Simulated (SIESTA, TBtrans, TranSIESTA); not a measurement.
# Transport through 9 atomic layers of GaP(001), P-terminated, between Al(100) leads (relaxed at zero bias, lead layers held), part 3 of 3

Wanted: T(E) and the current-voltage curve of 9 atomic layers of GaP(001), P-terminated, between Al(100) leads (relaxed at zero bias, lead layers held). The current runs along the third cell vector; the first and last atoms are layers of the leads.

SIESTA 5.4.2, TranSIESTA 5.4.2 and TBtrans 5.4.2; LDA, numerical atomic orbitals (DZP), PseudoDojo norm-conserving files converted to PSML; Green functions with half-infinite leads (the session's first sound run).

So far, conductance (G₀): step 5 (transmission at zero bias) 0.0673. Also open channels of the lead: step 5 3.28.

### 6. The open system under bias

This step: LDA, numerical atomic orbitals (DZP), PseudoDojo norm-conserving files converted to PSML; open system by non-equilibrium Green functions (TranSIESTA 5.4.2).

The lower lead's level is set to +0.1 eV and the upper one's to -0.1 eV. The run starts from the density of the voltage before, since a large jump in bias often fails to converge.

The input, DEV.fdf:

```
SystemLabel DEV
NumberOfAtoms 35
NumberOfSpecies 3
%block ChemicalSpeciesLabel
  1 13 Al
  2 15 P
  3 31 Ga
%endblock ChemicalSpeciesLabel
LatticeConstant 1.0 Ang
%block LatticeVectors
  4.040000 0.000000 0.000000
  0.000000 4.040000 0.000000
  0.000000 0.000000 37.334495
%endblock LatticeVectors
AtomicCoordinatesFormat Ang
%block AtomicCoordinatesAndAtomicSpecies
  0.000000 0.000000 1.010000 1
  2.020000 2.020000 1.010000 1
  2.020000 0.000000 3.030000 1
  0.000000 2.020000 3.030000 1
  0.000000 0.000000 5.050000 1
  2.020000 2.020000 5.050000 1
  2.020000 0.000000 7.070000 1
  0.000000 2.020000 7.070000 1
  -0.000000 0.000000 8.940407 1
  2.020000 2.020000 9.083833 1
  2.020000 0.000000 10.817614 1
  -0.000000 2.020000 11.038969 1
  -0.000000 0.000000 12.538382 2
  2.020000 0.000000 13.906583 3
  2.020000 2.020000 15.147598 2
  0.000000 2.020000 16.407857 3
  0.000000 0.000000 17.657460 2
  2.020000 -0.000000 18.907163 3
  2.020000 2.020000 20.168448 2
  0.000000 2.020000 21.411008 3
  0.000000 -0.000000 22.783090 2
  2.020000 0.000000 24.284437 1
  -0.000000 2.020000 24.510094 1
  -0.000000 0.000000 26.404034 1
  2.020000 2.020000 26.250172 1
  2.020000 0.000000 28.312770 1
  0.000000 2.020000 28.301240 1
  0.000000 0.000000 30.264495 1
  2.020000 2.020000 30.264495 1
  2.020000 0.000000 32.284495 1
  0.000000 2.020000 32.284495 1
  0.000000 0.000000 34.304495 1
  2.020000 2.020000 34.304495 1
  2.020000 0.000000 36.324495 1
  0.000000 2.020000 36.324495 1
%endblock AtomicCoordinatesAndAtomicSpecies
XC.Functional LDA
XC.Authors PW92
PAO.BasisSize DZP
PAO.EnergyShift 0.01 Ry
PAO.SplitNorm 0.15
Mesh.Cutoff 250 Ry
ElectronicTemperature 300 K
Spin non-polarized
MaxSCFIterations 120
SCF.MustConverge true
SCF.DM.Tolerance 0.002
SCF.H.Tolerance 0.03 eV
TS.SCF.DM.Tolerance 0.0001
TS.SCF.H.Tolerance 3.675e-04 Ry
SCF.Mixer.Method Pulay
SCF.Mixer.Weight 0.05
SCF.Mixer.History 4
WriteMullikenPop 1
%block kgrid.MonkhorstPack
  6 0 0 0.0
  0 6 0 0.0
  0 0 2 0.0
%endblock kgrid.MonkhorstPack
%block TS.Elecs
  Left
  Right
%endblock TS.Elecs
%block TS.Elec.Left
  HS ELEC.TSHS
  DM-init bulk
  chemical-potential Left
  semi-inf-direction -A3
  electrode-position 1
  bulk true
  Eta 0.0001 eV
  Out-of-core true
  tbt.Out-of-core false
%endblock TS.Elec.Left
%block TS.Elec.Right
  HS ELEC.TSHS
  DM-init bulk
  chemical-potential Right
  semi-inf-direction +A3
  electrode-position end -1
  bulk true
  Eta 0.0001 eV
  Out-of-core true
  tbt.Out-of-core false
%endblock TS.Elec.Right
%block TS.ChemPots
  Left
  Right
%endblock TS.ChemPots
%block TS.ChemPot.Left
  mu V/2
  contour.eq
    begin
      C-Left
      T-Left
    end
%endblock TS.ChemPot.Left
%block TS.Contour.C-Left
  part circle
  from -40.0 eV + V/2 to -10 kT + V/2
  points 25
  method g-legendre
%endblock TS.Contour.C-Left
%block TS.Contour.T-Left
  part tail
  from prev to inf
  points 10
  method g-fermi
%endblock TS.Contour.T-Left
%block TS.ChemPot.Right
  mu -V/2
  contour.eq
    begin
      C-Right
      T-Right
    end
%endblock TS.ChemPot.Right
%block TS.Contour.C-Right
  part circle
  from -40.0 eV - V/2 to -10 kT - V/2
  points 25
  method g-legendre
%endblock TS.Contour.C-Right
%block TS.Contour.T-Right
  part tail
  from prev to inf
  points 10
  method g-fermi
%endblock TS.Contour.T-Right
TS.Elecs.Neglect.Principal true
TS.Contours.Eq.Pole 2.5 eV
%block TS.Contours.nEq
  neq
%endblock TS.Contours.nEq
%block TS.Contour.nEq.neq
  part line
  from -|V|/2 - 5 kT to |V|/2 + 5 kT
  delta 0.02 eV
  method mid-rule
%endblock TS.Contour.nEq.neq
Diag.ParallelOverK true
SaveElectrostaticPotential true
DM.UseSaveDM true
SolutionMethod transiesta
TS.Voltage 0.2 eV
TS.SCF.dQ.Converge false
TS.Contours.nEq.Eta 0.005 eV
```

Command:

```
$ OMP_NUM_THREADS=1 mpirun -n 4 siesta DEV.fdf > main.scf0.2.out
```

The program printed:

```text
[set-up: chosen lines alone; mixer, timer, moment and ruler lines and repeats of a warning are left out throughout]
                           *  WELCOME TO SIESTA  *
reinit: Reading from file DEV.fdf
reinit: System Label: DEV
Semicore shell(s) with 10 electrons included in the valence for Ga
# WARNING: This information might be incomplete!
siesta: System type = bulk
initatomlists: Number of atoms, orbitals, and projectors:     35   475   630
redata: Spin configuration                          = none
redata: Mesh Cutoff                                 =   250.0000 Ry
redata: Max. number of SCF Iter                     =      120
Total number of electrons:   155.000000
siesta: k-grid: Number of k-points = 46
Electrode: Left has very few k-points in the semi-infinite direction, at least 20 is recommended.
ts: Voltage                                         =    0.2000 Volts
ts: Electronic temperature                          =  300.000000 K
ts: Solution method                                 =    BTD
ts:           >> Electrodes <<
ts: >> Left
ts:   Semi-infinite direction for electrode         = negative wrt. E3
ts:   Chemical shift                                =    0.100000 eV
ts:   Electronic temperature                        =  300.000000 K
ts:   Bulk H, S in electrode region                 =    T
ts: >> Right
ts:   Semi-infinite direction for electrode         = positive wrt. E3
ts:   Chemical shift                                =   -0.100000 eV
ts:   Electronic temperature                        =  300.000000 K
ts:   Bulk H, S in electrode region                 =    T
ts:            >> Residual contour <<
ts:    Number of poles                              =   16
ts:    Number of poles                              =   16
ts:          >> Equilibrium contour <<
ts:         >> non-Equilibrium contour <<
 Left principal cell is perfect!
 Right principal cell is perfect!
Attempting to read DM, EDM from TSDE file... Succeeded...
                     *  WELCOME TO TRANSIESTA  *
InitMesh: MESH = 40 x 40 x 360 = 576000
InitMesh: Mesh cutoff (required, used) =   250.000   256.972 Ry
[...]
transiesta: Charge distribution, target =    155.00000
Total charge                  [Q]  :    154.99169
Device                        [D]  :    105.02342
Left                          [E1] :    21.61400
Left                 / device [C1] :     2.09338
Right                         [E2] :    21.61400
Right                / device [C2] :     2.26088
Other                         [O]  :      2.38600
Excess charge                [dQ]  : -8.31261E-03
ts-q:         D        E1        C1        E2        C2         dQ
ts-q:   105.239    21.614     2.478    21.614     0.543 -0.113E+01
[...]
iscf     Eharris(eV)        E_KS(eV)     FreeEng(eV)     dDmax    Ef(eV) dHmax(eV)
ts-scf:    1   -11217.611948   -11376.944626   -11376.944626  0.379615 -5.054220 61.925185
ts-q:   173.567    21.614  -118.207    21.614     2.824 -0.512E+02
ts-scf:    2   185315.674125    52513.911272    52513.911272268.125759 -5.054220**********
[... further lines left out ...]
ts-scf:  118   -12420.322686   -11423.621730   -11423.621730439.990716 -5.054220 44.628646
ts-q:   109.716    21.614     2.429    21.614     1.692  0.445E+01
ts-scf:  119   -11398.665559   -11418.118788   -11418.118788  3.421686 -5.054220 50.040028
ts-q:   109.481    21.614     2.497    21.614     1.749  0.434E+01
ts-scf:  120   -11426.576366   -11422.870092   -11422.870092  0.548008 -5.054220 48.379882
SCF_NOT_CONV: SCF did not converge in maximum number of steps (required).
[...]
Stopping Program from Node:    1
```

Run time: 37 min. Hardware: 4 MPI ranks of Arm Neoverse V1, shared host; peak memory 1.4 GiB.

No converged result was reached; the numbers in the log don't describe the system.

Under bias the cycle did not settle; smaller steps in voltage or gentler mixing are the usual cure. The sweep ends here.

### 7. Outcome

```json
{
 "conductance, first run": "0.0673 G₀",
 "largest force component left on a free atom in the relaxation shown, at its settings": "0.0285 eV/Å"
}
```

In words: The zero-bias conductance is 0.0673 G0; for this first case no current-voltage curve was obtained, because fewer than two biased runs ended. The junction passes 2.0 % of what the lead's channels allow. In the case first run T(E) doesn't run one way near the Fermi level; it lies from 0.061 to 0.096 within 0.08 eV. The transverse mesh and the energy step were not refined, so the conductance is not shown to be converged. TranSIESTA warns that the electrodes have fewer than the 20 k-points along the current that it recommends. The barrier is strained to the lead's lattice, with one termination and registry; semilocal functionals give it too small a gap.

[Logs are printed without paths, hosts, clocks, repeated set-up lines and the standing remarks that a program may print on its own settings, such as how far it seeks lower states.]

[Hosts, paths, dates, database ids (printed as entryN), source tags and the programs' standing remarks are cut or masked in the printed files.]

[The hand estimate by Mott's formula is printed only where it lies within 25 % of the full integral.]
